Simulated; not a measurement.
# Transmission past a defect: (2,2) C nanotube, B in place of one C, part 3 of 5

What does the defect do to the conductance?

DFT PBE, plane waves, PAW; relaxation of a wire's period (the session's first sound run).

So far. Step 2 (Relaxation of atoms and period): The cell's length comes to 2.582 Å with spin left out. Step 3 (The wire at its relaxed period): At the computed energy nearest the Fermi level there are 2 channels a spin.

**4. Relaxation of the scattering region**

This step: DFT PBE, plane waves, PAW; relaxation of a junction in a wire, ends held.

System of this step: (2,2) C nanotube, B in place of one C. The cell holds 72 atoms: 71 C and 1 B. Its edges and angles: a = 9.512 Å, b = 9.512 Å, c = 23.242 Å, α = 90.0°, β = 90.0°, γ = 90.0°. Regions: held atoms, 48 atoms (48 C); free atoms, 24 atoms (23 C and 1 B). Vacuum lies along a and b. The structure's axis is c.

24 atoms at the defect are free to relax, while 48 stay where the perfect wire has them, so that the ends still repeat as a lead. The cutoff is set under the files' recommended one to save time.

File input.yaml:

```yaml
crystal:
  lattice:
    - [9.512, 0.0, 0.0]
    - [0.0, 9.512, 0.0]
    - [0.0, 0.0, 23.241624588]
  atoms:
    - { symbol: C, position: [0.620001145, 0.586690418, 0.0] }
    - { symbol: C, position: [0.636341847, 0.442004633, 0.0] }
    - { symbol: C, position: [0.413309582, 0.620001145, 0.055555556] }
    - { symbol: C, position: [0.557995367, 0.636341847, 0.055555556] }
    - { symbol: C, position: [0.442004633, 0.363658153, 0.055555556] }
    - { symbol: C, position: [0.586690418, 0.379998855, 0.055555556] }
    - { symbol: C, position: [0.363658153, 0.557995367, 0.0] }
    - { symbol: C, position: [0.379998855, 0.413309582, 0.0] }
    - { symbol: C, position: [0.620001145, 0.586690418, 0.111111111] }
    - { symbol: C, position: [0.636341847, 0.442004633, 0.111111111] }
    - { symbol: C, position: [0.413309582, 0.620001145, 0.166666667] }
    - { symbol: C, position: [0.557995367, 0.636341847, 0.166666667] }
    - { symbol: C, position: [0.442004633, 0.363658153, 0.166666667] }
    - { symbol: C, position: [0.586690418, 0.379998855, 0.166666667] }
    - { symbol: C, position: [0.363658153, 0.557995367, 0.111111111] }
    - { symbol: C, position: [0.379998855, 0.413309582, 0.111111111] }
    - { symbol: C, position: [0.620001145, 0.586690418, 0.222222222] }
    - { symbol: C, position: [0.636341847, 0.442004633, 0.222222222] }
    - { symbol: C, position: [0.413309582, 0.620001145, 0.277777778] }
    - { symbol: C, position: [0.557995367, 0.636341847, 0.277777778] }
    - { symbol: C, position: [0.442004633, 0.363658153, 0.277777778] }
    - { symbol: C, position: [0.586690418, 0.379998855, 0.277777778] }
    - { symbol: C, position: [0.363658153, 0.557995367, 0.222222222] }
    - { symbol: C, position: [0.379998855, 0.413309582, 0.222222222] }
    - { symbol: C, position: [0.620001145, 0.586690418, 0.333333333] }
    - { symbol: C, position: [0.636341847, 0.442004633, 0.333333333] }
    - { symbol: C, position: [0.413309582, 0.620001145, 0.388888889] }
    - { symbol: C, position: [0.557995367, 0.636341847, 0.388888889] }
    - { symbol: C, position: [0.442004633, 0.363658153, 0.388888889] }
    - { symbol: C, position: [0.586690418, 0.379998855, 0.388888889] }
    - { symbol: C, position: [0.363658153, 0.557995367, 0.333333333] }
    - { symbol: C, position: [0.379998855, 0.413309582, 0.333333333] }
    - { symbol: C, position: [0.620001145, 0.586690418, 0.444444444] }
    - { symbol: C, position: [0.636341847, 0.442004633, 0.444444444] }
    - { symbol: B, position: [0.413309582, 0.620001145, 0.5], spin: 0.3 }
    - { symbol: C, position: [0.557995367, 0.636341847, 0.5] }
    - { symbol: C, position: [0.442004633, 0.363658153, 0.5] }
    - { symbol: C, position: [0.586690418, 0.379998855, 0.5] }
    - { symbol: C, position: [0.363658153, 0.557995367, 0.444444444] }
    - { symbol: C, position: [0.379998855, 0.413309582, 0.444444444] }
    - { symbol: C, position: [0.620001145, 0.586690418, 0.555555556] }
    - { symbol: C, position: [0.636341847, 0.442004633, 0.555555556] }
    - { symbol: C, position: [0.413309582, 0.620001145, 0.611111111] }
    - { symbol: C, position: [0.557995367, 0.636341847, 0.611111111] }
    - { symbol: C, position: [0.442004633, 0.363658153, 0.611111111] }
    - { symbol: C, position: [0.586690418, 0.379998855, 0.611111111] }
    - { symbol: C, position: [0.363658153, 0.557995367, 0.555555556] }
    - { symbol: C, position: [0.379998855, 0.413309582, 0.555555556] }
    - { symbol: C, position: [0.620001145, 0.586690418, 0.666666667] }
    - { symbol: C, position: [0.636341847, 0.442004633, 0.666666667] }
    - { symbol: C, position: [0.413309582, 0.620001145, 0.722222222] }
    - { symbol: C, position: [0.557995367, 0.636341847, 0.722222222] }
    - { symbol: C, position: [0.442004633, 0.363658153, 0.722222222] }
    - { symbol: C, position: [0.586690418, 0.379998855, 0.722222222] }
    - { symbol: C, position: [0.363658153, 0.557995367, 0.666666667] }
    - { symbol: C, position: [0.379998855, 0.413309582, 0.666666667] }
    - { symbol: C, position: [0.620001145, 0.586690418, 0.777777778] }
    - { symbol: C, position: [0.636341847, 0.442004633, 0.777777778] }
    - { symbol: C, position: [0.413309582, 0.620001145, 0.833333333] }
    - { symbol: C, position: [0.557995367, 0.636341847, 0.833333333] }
    - { symbol: C, position: [0.442004633, 0.363658153, 0.833333333] }
    - { symbol: C, position: [0.586690418, 0.379998855, 0.833333333] }
    - { symbol: C, position: [0.363658153, 0.557995367, 0.777777778] }
    - { symbol: C, position: [0.379998855, 0.413309582, 0.777777778] }
    - { symbol: C, position: [0.620001145, 0.586690418, 0.888888889] }
    - { symbol: C, position: [0.636341847, 0.442004633, 0.888888889] }
    - { symbol: C, position: [0.413309582, 0.620001145, 0.944444444] }
    - { symbol: C, position: [0.557995367, 0.636341847, 0.944444444] }
    - { symbol: C, position: [0.442004633, 0.363658153, 0.944444444] }
    - { symbol: C, position: [0.586690418, 0.379998855, 0.944444444] }
    - { symbol: C, position: [0.363658153, 0.557995367, 0.888888889] }
    - { symbol: C, position: [0.379998855, 0.413309582, 0.888888889] }
magnetization:
  spin_polarized: true
kpoints:
  mp_grid: { grid: [1, 1, 1] }
scf:
  occupations: { method: fermi_dirac, width: 0.1 }
hamiltonian:
  xc: pbe
relax:
  constraints:
    - { sites: [0, 1, 2, 3, 4, 5, 6, 7, 8, 9, 10, 11, 12, 13, 14, 15, 16, 17, 18, 19, 20, 21, 22, 23, 48, 49, 50, 51, 52, 53, 54, 55, 56, 57, 58, 59, 60, 61, 62, 63, 64, 65, 66, 67, 68, 69, 70, 71] }
  f_tol: 0.07
  max_steps: 30
basis:
  ecutwfc: "340 eV"
```

Command:

```
$ dft run input.yaml --threads 8 --pin off --max-ram 16384MiB --backend cpu --events-out ev --progress --plain --runs-dir out
```

Numbers of over 12 decimals in the logs are rounded to 6 here.

The program printed:

```text
[...]
Warning: crystal.symmetry: narrowed to the stabiliser of the relax constraints — unitary ops 2 → 1; lowered at sites 24, 25, 30, 31, 48, 49, 54, 55 (the operations that carried what is held of a site onto what its image site leaves free; the constrained walk keeps no symmetry that its constraints do not admit)
[...]
Crystal: 72 atoms, lattice volume = 2102.859 Å³
Basis set: ecut = 340 eV, 29909 PW (Γ), exchange–correlation on 120×120×288 points (8 copies of the dense FFT grid, shifted against one another)
Bands: 216, of which v1, the nominal top of the filled ones, is band 144 counted from 1 (143 counted from 0)
Symmetry: 1 space group operations
k-points: 1
[...]
Starting moments: Σ|m| = 0.3 μB on 1 of 72 sites
[...]
SCF iter   1: F=—  HF=-17930.984465 eV  |F-HF|=—  |Δ(HF+E_count)|=         —  Δρ=3.44e-2 (↑3.42e-2 ↓3.44e-2)  dr2=1.12e2  dr2_m=1.15e-2  M=0.026 μB ∫|m|=0.081 μB  β_m=0.30  ethr=3.10e-3  ⟨swp⟩=10.0  Hψ=2726  notcnv=0  defer=48
[...]
spin=Collinear: Resta preconditioning applied to the charge; magnetization (m = ρ↑ − ρ↓) channel mixes plain (no charge-response kernel on spin).
SCF iter   2: F=—  HF=-17906.614653 eV  |F-HF|=—  |Δ(HF+E_count)|=    2.44e1  Δρ=2.16e-2 (↑2.15e-2 ↓2.16e-2)  dr2=5.71e1  dr2_m=6.07e-3  M=0.010 μB ∫|m|=0.064 μB  β_m=0.30  ethr=3.10e-3  ⟨swp⟩=4.0  Hψ=1122  notcnv=0  defer=84
[...]
spin=Collinear: LDOS preconditioning applied to the charge; magnetization (m = ρ↑ − ρ↓) channel mixes plain (no charge-response kernel on spin).
SCF iter   3: F=—  HF=-17898.364487 eV  |F-HF|=—  |Δ(HF+E_count)|=    8.25e0  Δρ=1.41e-2 (↑1.41e-2 ↓1.41e-2)  dr2=2.29e1  dr2_m=3.34e-3  M=0.009 μB ∫|m|=0.053 μB  β_m=0.30  ethr=3.10e-3  ⟨swp⟩=3.0  Hψ=726  notcnv=0  defer=74
[...]
SCF iter   8: F=—  HF=-17893.588675 eV  |F-HF|=—  |Δ(HF+E_count)|=   1.11e-3  Δρ=2.67e-4 (↑2.50e-4 ↓2.67e-4)  dr2=1.60e-2  dr2_m=1.96e-4  M=0.010 μB ∫|m|=0.024 μB  β_m=0.30  ethr=5.03e-5  ⟨swp⟩=3.0  Hψ=580  notcnv=0  defer=74
[...]
spin-set hold released at iteration 8 (site moments contracting): the magnetisation degrees of freedom join the quasi-Newton model from the next iteration; the mixer history was flushed
SCF iter   9: F=—  HF=-17893.588587 eV  |F-HF|=—  |Δ(HF+E_count)|=   8.73e-5  Δρ=1.94e-4 (↑1.82e-4 ↓1.94e-4)  dr2=8.18e-3  dr2_m=1.18e-4  M=0.009 μB ∫|m|=0.021 μB  β_m=0.60  ethr=5.57e-6  ⟨swp⟩=1.0  Hψ=358  notcnv=0  defer=74
[...]
SCF iter  12: F=-17893.589422 eV  HF=-17893.589425 eV  |F-HF|=3.49e-6  |Δ(HF+E_count)|=   1.66e-5  Δρ=6.29e-6 (↑6.29e-6 ↓6.16e-6)  dr2=7.62e-6  dr2_m=6.12e-8  M=0.002 μB ∫|m|=0.004 μB  ethr=2.59e-8  ⟨swp⟩=3.0  Hψ=1014  notcnv=0
WARN: the starting moments were not kept: the SCF closed with an absolute magnetisation of 4.2e-3 μB, where they sum to 0.3 μB in size (1 site). That is at most 0.1 of that sum. Measured as dr2_m measures the in/out step, that magnetisation stands 4.4e-7 eV from none, at or under the dr2_threshold of 1.0e-4 eV: it is no larger than a step whose dr2_m would equal this threshold. The system may hold no moment; this SCF [...]
SCF 1 converged in 12 iterations: F = -17893.589422 eV  dr2 = 7.62e-6
[...]
relax step   1: F+E_penalty+E_count = -17893.58942193 eV  Δ(F+E_penalty+E_count) = +0.000e0 eV  max|allowed force component| = 6.183e0 eV/Å  Δτ_max = 0.0000 Å  (12 SCF iters, dr2 threshold 1.00e-4 eV, accepted)
[...]
Starting moments: Σ|m| = 0.3 μB on 1 of 72 sites; this step starts from the density that it was given
[...]
SCF iter   7: F=-17894.221534 eV  HF=-17894.221538 eV  |F-HF|=3.47e-6  |Δ(HF+E_count)|=   2.20e-5  Δρ=6.90e-6 (↑6.90e-6 ↓6.86e-6)  dr2=1.03e-5  dr2_m=1.73e-8  M=-0.001 μB ∫|m|=0.003 μB  ethr=2.64e-8  ⟨swp⟩=3.0  Hψ=1016  notcnv=0
the starting moments were not kept: the SCF closed with an absolute magnetisation of 2.5e-3 μB, where they sum to 0.3 μB in size (1 site). That is at most 0.1 of that sum. Measured as dr2_m measures the in/out step, that magnetisation stands 2.5e-7 eV from none, at or under the dr2_threshold of 1.0e-4 eV: it is no larger than a step whose dr2_m would equal this threshold.
SCF 2 converged in 7 iterations: F = -17894.221534 eV  dr2 = 1.03e-5
[...]
relax step   2: F+E_penalty+E_count = -17894.22153450 eV  Δ(F+E_penalty+E_count) = -6.321e-1 eV  max|allowed force component| = 3.100e0 eV/Å  Δτ_max = 0.0976 Å  (7 SCF iters, dr2 threshold 1.00e-4 eV, accepted)
[...]
SCF iter   6: F=-17894.003146 eV  HF=-17894.003137 eV  |F-HF|=8.61e-6  |Δ(HF+E_count)|=   7.87e-5  Δρ=2.50e-5 (↑2.49e-5 ↓2.50e-5)  dr2=6.02e-5  dr2_m=2.00e-8  M=-0.000 μB ∫|m|=0.001 μB  ethr=3.48e-8  ⟨swp⟩=3.0  Hψ=1364  notcnv=0
[...]
SCF 3 converged in 6 iterations: F = -17894.003146 eV  dr2 = 6.02e-5
[...]
relax step   3: F+E_penalty+E_count = -17894.00314584 eV  Δ(F+E_penalty+E_count) = +2.184e-1 eV  max|allowed force component| = 2.147e0 eV/Å  Δτ_max = 0.1871 Å  (6 SCF iters, dr2 threshold 1.00e-4 eV, rejected (line search))
[...]
relax step   4: F+E_penalty+E_count = -17894.43121100 eV  Δ(F+E_penalty+E_count) = -2.097e-1 eV  max|allowed force component| = 4.211e-1 eV/Å  Δτ_max = 0.0893 Å  (16 SCF iters, accepted)
[...]
relax step   5: F+E_penalty+E_count = -17894.43498753 eV  Δ(F+E_penalty+E_count) = -3.777e-3 eV  max|allowed force component| = 2.876e-1 eV/Å  Δτ_max = 0.0266 Å  (6 SCF iters, dr2 threshold 1.11e-5 eV, accepted)
[...]
relax step   6: F+E_penalty+E_count = -17894.44104724 eV  Δ(F+E_penalty+E_count) = -6.060e-3 eV  max|allowed force component| = 2.346e-2 eV/Å  Δτ_max = 0.0130 Å  (5 SCF iters, dr2 threshold 5.17e-6 eV, accepted)
[...]
SCF iter   4: F=-17894.441049 eV  HF=-17894.441049 eV  |F-HF|=8.91e-9  |Δ(HF+E_count)|=   6.31e-9  Δρ=4.22e-7 (↑4.22e-7 ↓3.89e-7)  dr2=2.49e-8  dr2_m=1.41e-10  M=-0.000 μB ∫|m|=0.001 μB  ethr=3.48e-11  ⟨swp⟩=3.0  Hψ=1015  notcnv=0
[...]
SCF 7 converged in 4 iterations: F = -17894.441049 eV  dr2 = 2.49e-8
relax step   7: F+E_penalty+E_count = -17894.44104889 eV  Δ(F+E_penalty+E_count) = -1.648e-6 eV  max|allowed force component| = 2.344e-2 eV/Å  Δτ_max = 0.0000 Å  (4 SCF iters, accepted)
SCF converged after 4 iterations
Magnetization: -0.0003 μB (143.4999 up, 143.5001 down)
Absolute magnetization: 0.0005 μB (∫|ρ↑−ρ↓|, with the PAW one-centre terms)
[...]
Per-site moments (μB) at R_I (Å): [(-1.1520851641510422e-6, 0.571313), (1.3721654806966565e-6, 0.571313), (-3.827485491687775e-7, 0.571313), (6.361180926323628e-7, 0.571313), (8.940751277294576e-8, 0.571313), (-2.5446183992960267e-8, 0.571313), (-6.113922906123695e-7, 0.571313), (7.097842977008322e-7, 0.571313), (6.246604778241882e-7, 0.571313), (-8.082801200406664e-7, 0.571313), (3.934855828185855e-7, 0.571313), (-8 [...]
Free energy (F): -17894.441049 eV
[...]
Internal energy: -17893.721979 eV  (E = F + TS)
E sigma→0 (E₀):  -17894.081514 eV
Entropy (-TS):   -0.719070 eV (-9.987 meV/atom)
Fermi energy:    -0.885759 eV
[...]
--- Forces (eV/Å), atoms counted from 1 ---
  atom   1  C     -0.00389382     0.07891942     0.00104091
  atom   2  C      0.02095188    -0.07948399     0.00155805
  atom   3  C     -0.08455415    -0.00242111    -0.01150218
  atom   4  C      0.08756332     0.01674034    -0.00506278
  atom   5  C     -0.10000427    -0.01525891    -0.00075767
  atom   6  C      0.10541669     0.00514173     0.00968208
  atom   7  C     -0.00562038     0.10991927    -0.00264853
  atom   8  C     -0.00151715    -0.11137726    -0.00048003
  atom   9  C     -0.00783507     0.12634473     0.01895026
  atom  10  C      0.01444572    -0.11630515    -0.00534681
  atom  11  C     -0.14329447    -0.03172824    -0.00735468
  atom  12  C      0.12227574     0.02649956    -0.01861714
  atom  13  C     -0.10217104    -0.00967746     0.00606339
  atom  14  C      0.10132058    -0.00638881     0.00713599
  atom  15  C     -0.01281470     0.11243429     0.02219802
  atom  16  C      0.00224415    -0.10560346     0.01090997
  atom  17  C      0.02786434     0.14518813     0.07118457
  atom  18  C      0.03717902    -0.15308093     0.08260616
  atom  19  C     -0.06302013     0.00372005    -0.20855275
  atom  20  C      0.10375126    -0.00767628     0.23289345
  atom  21  C     -0.00138843    -0.01243055     0.16527769
  atom  22  C     -0.02718317     0.02914650     0.27200921
  atom  23  C     -0.00913980     0.11944404    -0.06054664
  atom  24  C     -0.00055589    -0.13844329     0.04017474
  atom  25  C      0.00063729     0.01106824     0.00634356
  atom  26  C      0.00621062    -0.01149934     0.00516345
  atom  27  C      0.00956923    -0.00455575     0.02344313
  atom  28  C     -0.00317706    -0.00552250    -0.01177084
  atom  29  C     -0.01335137     0.00052969     0.01653917
  atom  30  C      0.01437533    -0.00002098     0.00793182
  atom  31  C     -0.00171153    -0.00876586     0.00028598
  atom  32  C     -0.00403725    -0.00034546     0.00028380
  atom  33  C     -0.00017366    -0.00099465     0.00255563
  atom  34  C     -0.00119458     0.00838576    -0.00284879
  atom  35  B     -0.02065919    -0.00080715    -0.00138787
  atom  36  C      0.01115956    -0.01112827     0.00379683
  atom  37  C      0.00173382     0.00720124    -0.00005743
  atom  38  C     -0.00993275     0.00848401    -0.00164485
  atom  39  C      0.00363823    -0.01562689     0.01088639
  atom  40  C     -0.00056051     0.01724200    -0.01728964
[...]
atom  61  C     -0.10708659    -0.00944769    -0.01204248
  atom  62  C      0.09994392    -0.00001636     0.00353174
  atom  63  C     -0.02005385     0.14066530     0.04331027
  atom  64  C      0.00747452    -0.15802967    -0.01448614
  atom  65  C     -0.00786853     0.13159396    -0.01983173
  atom  66  C      0.01444368    -0.12472239    -0.00151051
  atom  67  C     -0.08656856    -0.00506451     0.01429300
  atom  68  C      0.08844818     0.01818449     0.00422723
  atom  69  C     -0.09756132    -0.01300817    -0.00002092
  atom  70  C      0.10084646     0.00154768    -0.00935745
  atom  71  C     -0.01377504     0.10476131    -0.01784818
  atom  72  C      0.00093298    -0.10004295    -0.00717070
  max |Σ_I F_I| component: 8.92e-5 eV/Å
--- Relaxed structure (7 steps of the walk, 6 accepted, 0 SCFs on fresh bases) ---
  F+E_penalty+E_count = -17894.44104889 eV   max|allowed force component| = 2.344e-2 eV/Å
  atoms:
    - { symbol: C, position: [0.620001, 0.586690418, 0.0] }
    - { symbol: C, position: [0.636342, 0.442005, 0.0] }
    - { symbol: C, position: [0.413310, 0.620001, 0.055556] }
    - { symbol: C, position: [0.557995, 0.636342, 0.055556] }
    - { symbol: C, position: [0.442005, 0.363658, 0.055556] }
    - { symbol: C, position: [0.586690418, 0.379999, 0.055556] }
    - { symbol: C, position: [0.363658, 0.557995, 0.0] }
    - { symbol: C, position: [0.379999, 0.413310, 0.0] }
    - { symbol: C, position: [0.620001, 0.586690418, 0.111111] }
    - { symbol: C, position: [0.636342, 0.442005, 0.111111] }
    - { symbol: C, position: [0.413310, 0.620001, 0.166667] }
    - { symbol: C, position: [0.557995, 0.636342, 0.166667] }
    - { symbol: C, position: [0.442005, 0.363658, 0.166667] }
    - { symbol: C, position: [0.586690418, 0.379999, 0.166667] }
    - { symbol: C, position: [0.363658, 0.557995, 0.111111] }
    - { symbol: C, position: [0.379999, 0.413310, 0.111111] }
    - { symbol: C, position: [0.620001, 0.586690418, 0.222222] }
    - { symbol: C, position: [0.636342, 0.442005, 0.222222] }
    - { symbol: C, position: [0.413310, 0.620001, 0.277778] }
    - { symbol: C, position: [0.557995, 0.636342, 0.277778] }
    - { symbol: C, position: [0.442005, 0.363658, 0.277778] }
    - { symbol: C, position: [0.586690418, 0.379999, 0.277778] }
    - { symbol: C, position: [0.363658, 0.557995, 0.222222] }
    - { symbol: C, position: [0.379999, 0.413310, 0.222222] }
    - { symbol: C, position: [0.619117, 0.586637, 0.333889] }
    - { symbol: C, position: [0.635420, 0.442215, 0.334024] }
    - { symbol: C, position: [0.411727, 0.620553, 0.387968] }
    - { symbol: C, position: [0.556661, 0.636398, 0.389684] }
    - { symbol: C, position: [0.439207, 0.365219, 0.389947] }
    - { symbol: C, position: [0.584907, 0.381903, 0.390398] }
    - { symbol: C, position: [0.363351, 0.558729, 0.332849] }
    - { symbol: C, position: [0.379350, 0.413401, 0.333717] }
    - { symbol: C, position: [0.618761, 0.589061, 0.446337] }
    - { symbol: C, position: [0.636637, 0.440007, 0.445611] }
    - { symbol: B, position: [0.406803, 0.631503, 0.500014] }
    - { symbol: C, position: [0.571318, 0.651410, 0.500128] }
    - { symbol: C, position: [0.435692, 0.368086, 0.500139] }
    - { symbol: C, position: [0.584287, 0.378872, 0.500138] }
    - { symbol: C, position: [0.355984, 0.563971, 0.442809] }
    - { symbol: C, position: [0.375653, 0.417410, 0.444563] }
    - { symbol: C, position: [0.619461, 0.588992, 0.553895] }
[...]
- { symbol: C, position: [0.442005, 0.363658, 0.833333] }
    - { symbol: C, position: [0.586690418, 0.379999, 0.833333] }
    - { symbol: C, position: [0.363658, 0.557995, 0.777778] }
    - { symbol: C, position: [0.379999, 0.413310, 0.777778] }
    - { symbol: C, position: [0.620001, 0.586690418, 0.888889] }
    - { symbol: C, position: [0.636342, 0.442005, 0.888889] }
    - { symbol: C, position: [0.413310, 0.620001, 0.944444] }
    - { symbol: C, position: [0.557995, 0.636342, 0.944444] }
    - { symbol: C, position: [0.442005, 0.363658, 0.944444] }
    - { symbol: C, position: [0.586690418, 0.379999, 0.944444] }
    - { symbol: C, position: [0.363658, 0.557995, 0.888889] }
    - { symbol: C, position: [0.379999, 0.413310, 0.888889] }
```

Wall time 58 s (8 threads of Arm Neoverse V1, shared host); peak memory 2.1 GiB.

Step by step:

| step | energy less that of the first step (eV) | largest force component (eV/Å) |
| --- | --- | --- |
| 1 | 0.0000 | 6.1832 |
| 2 | -0.6321 | 3.1005 |
| 3 | -0.4137 | 2.1465 |
| 4 | -0.8418 | 0.4211 |
| 5 | -0.8456 | 0.2876 |
| 6 | -0.8516 | 0.0235 |
| 7 | -0.8516 | 0.0234 |

Relaxation step 3 was tried and not accepted.

The atoms that moved most (Å):

| atom | dx | dy | dz | length |
| --- | --- | --- | --- | --- |
| C36 | 0.127 | 0.143 | 0.003 | 0.191 |
| B35 | -0.062 | 0.109 | 0.000 | 0.126 |
| C39 | -0.073 | 0.057 | -0.038 | 0.100 |
| C47 | -0.066 | 0.054 | 0.040 | 0.094 |
| C37 | -0.060 | 0.042 | 0.003 | 0.073 |
| C40 | -0.041 | 0.039 | 0.003 | 0.057 |
| C48 | -0.036 | 0.036 | 0.006 | 0.051 |
| C33 | -0.012 | 0.023 | 0.044 | 0.051 |

Numbers from this step:

```yaml
energy_at_zero_smearing: -17894.0815 eV
absolute_moment: 0 μB
```

The largest force component on a free atom ends at 0.023 eV/Å, under the limit of 0.07. B ends nearest to C at 1.55 Å, C at 1.55 Å and C at 1.58 Å.

(Part 3 of 5 ends here.)

[Logs are printed without paths, hosts, clocks, repeated set-up lines and the standing remarks that a program may print on its own settings, such as how far it seeks lower states.]

[Hosts, paths, dates, database ids (printed as entryN), source tags and the programs' standing remarks are cut or masked in the printed files.]
